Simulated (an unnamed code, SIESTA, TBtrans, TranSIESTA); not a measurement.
# Green-function transport: 2 layers of MgO(001) between Pt(100) leads (relaxed at zero bias, lead layers held), part 6 of 6

Which level of theory is enough for the transmission of 2 layers of MgO(001) between Pt(100) leads (relaxed at zero bias, lead layers held)? The current runs along the third cell vector; the first and last atoms are layers of the leads.

SIESTA 5.4.2, the unnamed code, TranSIESTA 5.4.2 and TBtrans 5.4.2; PBE, numerical atomic orbitals (DZP), PseudoDojo norm-conserving files converted to PSML; other levels are named step by step (the session's first sound run).

So far, conductance (G₀): step 6 (T(E) at 0 V, case PBE, DZP) 0.0519; step 8 (transmission at zero bias, case periodic cell) 0.0493; step 10 (transmission at zero bias, case basis TZP, energy shift 0.002 Ry) 0.0489; step 12 (transmission at zero bias, case energy shift 0.02 Ry) 0.0539; step 14 (T(E) at 0 V, case functional LDA) 0.0545.

**15. The ladder of levels (continued)**

1e-10 stands for smaller values and for energies where a level's lead has no channel. Table of transmission by energy, zero at the Fermi level:

| energy (eV) | plane waves | PBE, DZP | periodic cell | basis TZP, energy shift 0.002 Ry | energy shift 0.02 Ry | functional LDA |
| --- | --- | --- | --- | --- | --- | --- |
| -1.000 | 0.0514 | 0.0310 | 0.0358 | 0.0332 | 0.0293 | 0.0303 |
| -0.920 | 0.0663 | 0.0519 | 0.0578 | 0.0635 | 0.0541 | 0.0496 |
| -0.840 | 0.0313 | 0.0439 | 0.0497 | 0.0455 | 0.0394 | 0.0434 |
| -0.760 | 0.0469 | 0.0332 | 0.0363 | 0.0329 | 0.0311 | 0.0336 |
| -0.720 | 0.0292 | 0.0393 | 0.0475 | 0.0443 | 0.0414 | 0.0378 |
| -0.560 | 0.0408 | 0.0334 | 0.0318 | 0.0317 | 0.0311 | 0.0350 |
| -0.520 | 0.0501 | 0.0351 | 0.0414 | 0.0401 | 0.0389 | 0.0342 |
| -0.440 | 0.0385 | 0.0462 | 0.0473 | 0.0515 | 0.0508 | 0.0603 |
| -0.280 | 0.0483 | 0.0526 | 0.0521 | 0.0549 | 0.0555 | 0.0513 |
| -0.160 | 0.0431 | 0.0438 | 0.0411 | 0.0417 | 0.0451 | 0.0439 |
| 0.000 | 0.0699 | 0.0502 | 0.0487 | 0.0460 | 0.0522 | 0.0530 |
| 0.160 | 0.0607 | 0.0643 | 0.0565 | 0.0567 | 0.0644 | 0.0654 |
| 0.280 | 0.0664 | 0.0676 | 0.0625 | 0.0621 | 0.0690 | 0.0686 |
| 0.440 | 0.0736 | 0.0773 | 0.0711 | 0.0732 | 0.0780 | 0.0785 |
| 0.560 | 0.0772 | 0.0820 | 0.0754 | 0.0775 | 0.0831 | 0.0827 |
| 0.720 | 0.0807 | 0.0872 | 0.0798 | 0.0832 | 0.0882 | 0.0877 |
| 0.840 | 0.0820 | 0.0905 | 0.0824 | 0.0866 | 0.0919 | 0.0911 |
| 1.000 | 0.0824 | 0.0937 | 0.0853 | 0.0904 | 0.0951 | 0.0931 |

**16. The electrode run with other settings**

This step: PBE, numerical atomic orbitals (DZP), PseudoDojo norm-conserving files converted to PSML; periodic bulk run (SIESTA 5.4.2).

System of this step: principal layer of the lead. The cell holds 4 atoms: 4 Pt. Cell: a = 2.807 Å, b = 2.807 Å, c = 7.940 Å, α = 90.0°, β = 90.0°, γ = 90.0°. The structure's axis is c.

File ELEC.fdf:

```
SystemLabel ELEC
NumberOfAtoms 4
NumberOfSpecies 3
%block ChemicalSpeciesLabel
  1 78 Pt
  2 8 O
  3 12 Mg
%endblock ChemicalSpeciesLabel
LatticeConstant 1.0 Ang
%block LatticeVectors
  2.807214 0.000000 0.000000
  0.000000 2.807214 0.000000
  0.000000 0.000000 7.940000
%endblock LatticeVectors
AtomicCoordinatesFormat Ang
%block AtomicCoordinatesAndAtomicSpecies
  0.000000 0.000000 0.992500 1
  1.403607 1.403607 2.977500 1
  0.000000 0.000000 4.962500 1
  1.403607 1.403607 6.947500 1
%endblock AtomicCoordinatesAndAtomicSpecies
XC.Functional GGA
XC.Authors PBE
PAO.BasisSize DZP
PAO.EnergyShift 0.01 Ry
PAO.SplitNorm 0.15
Mesh.Cutoff 300 Ry
ElectronicTemperature 300 K
Spin non-polarized
MaxSCFIterations 6
SCF.MustConverge true
SCF.DM.Tolerance 0.0001
SCF.H.Tolerance 0.001 eV
SCF.Mixer.Method Pulay
SCF.Mixer.Weight 0.05
SCF.Mixer.History 10
WriteMullikenPop 1
%block kgrid.MonkhorstPack
  10 0 0 0.0
  0 10 0 0.0
  0 0 12 0.0
%endblock kgrid.MonkhorstPack
Diag.ParallelOverK true
TS.HS.Save true
TS.DE.Save true
```

Launch:

```bash
OMP_NUM_THREADS=1 mpirun -n 4 siesta ELEC.fdf > dzp.v0.lead.out
```

The log of the run:

```text
[set-up: chosen lines alone; mixer, timer, moment and ruler lines and repeats of a warning are left out throughout]
                           *  WELCOME TO SIESTA  *
reinit: Reading from file ELEC.fdf
reinit: System Label: ELEC
Semicore shell(s) with  8 electrons included in the valence for Pt
Semicore shell(s) with  8 electrons included in the valence for Mg
%block PAO.Basis                 # Define Basis set
# WARNING: This information might be incomplete!
Pt                    5                    # Species label, number of l-shells
 n=5   0   1                         # n, l, Nzeta
   2.496
   1.000
 n=6   0   2                         # n, l, Nzeta
   6.393      4.658
   1.000      1.000
 n=5   1   1                         # n, l, Nzeta
   2.949
   1.000
 n=6   1   1                         # n, l, Nzeta
   6.393
   1.000
 n=5   2   2                         # n, l, Nzeta
   4.859      3.270
   1.000      1.000
O                     2                    # Species label, number of l-shells
 n=2   0   2                         # n, l, Nzeta
   3.532      2.299
[... further lines left out ...]
   scf:    2   -14204.487270   -14202.774156   -14202.789036  0.077497  0.191435  8.511179
   scf:    3   -14213.136028   -14209.918439   -14209.934255  0.586741 -2.035265  0.084728
   scf:    4   -14209.923016   -14209.921900   -14209.937530  0.010977 -1.990845  0.110233
   scf:    5   -14209.922777   -14209.922405   -14209.938097  0.010422 -2.058619  0.013811
   scf:    6   -14209.922431   -14209.922437   -14209.938103  0.002106 -2.047892  0.018491
SCF_NOT_CONV: SCF did not converge in maximum number of steps (required).
[...]
Stopping Program from Node:    0
```

Hardware: 4 MPI ranks of Arm Neoverse V1, shared host.

The run stopped without converging, so none of its numbers is a property of the system.

The fault put into the input: too few SCF iterations (maxiter = 6).

The cap ended the cycle before it had settled; a higher cap mends it.

**17. Outcome**

| Property | Result |
| --- | --- |
| conductance, PBE, DZP | 0.0519 G₀ |
| conductance, periodic cell | 0.0493 G₀ |
| conductance, basis TZP, energy shift 0.002 Ry | 0.0489 G₀ |
| conductance, energy shift 0.02 Ry | 0.0539 G₀ |
| conductance, functional LDA | 0.0545 G₀ |
| largest force component left on a free atom in the relaxation shown, at its settings | 0.0332 eV/Å |

**Reading.** The conductance is 0.0519 G0 by PBE, DZP and spans 0.0489 (basis TZP, energy shift 0.002 Ry) to 0.0545 G0 (functional LDA) over the 5 levels of the ladder counted here; side tests aren't counted. So the choice hardly matters here. In the case PBE, DZP the junction passes 2.4 % of what the lead's channels allow. Plane waves give T(E_F) = 0.0699 against 0.0502 by PBE, DZP, a ratio of 0.72; the plane-wave run is a periodic cell with wider smearing, so basis and boundary both enter. In the case basis TZP, energy shift 0.002 Ry T(E) doesn't run one way near the Fermi level; it lies from 0.043 to 0.062 within 0.08 eV. The transverse mesh and the energy step were not refined, so the conductance is not shown to be converged. TranSIESTA warns that the electrodes have fewer than the 20 k-points along the current that it recommends. The plane-wave run warns that its end layers differ from a bulk lead by over 25 meV. The barrier is strained to the lead's lattice, with one termination and registry; semilocal functionals give it too small a gap. Spin-orbit coupling is left out. Of the session's 19 records, 4 are not shown: repeated electrode runs and relaxations, cycles of the same form as earlier ones, some side tests of settings, or summaries that rest on unsound runs.

[Logs are printed without paths, hosts, clocks, repeated set-up lines and the standing remarks that a program may print on its own settings, such as how far it seeks lower states.]

[Hosts, paths, dates, database ids (printed as entryN), source tags and the programs' standing remarks are cut or masked in the printed files.]

[The hand estimate by Mott's formula is printed only where it lies within 25 % of the full integral.]
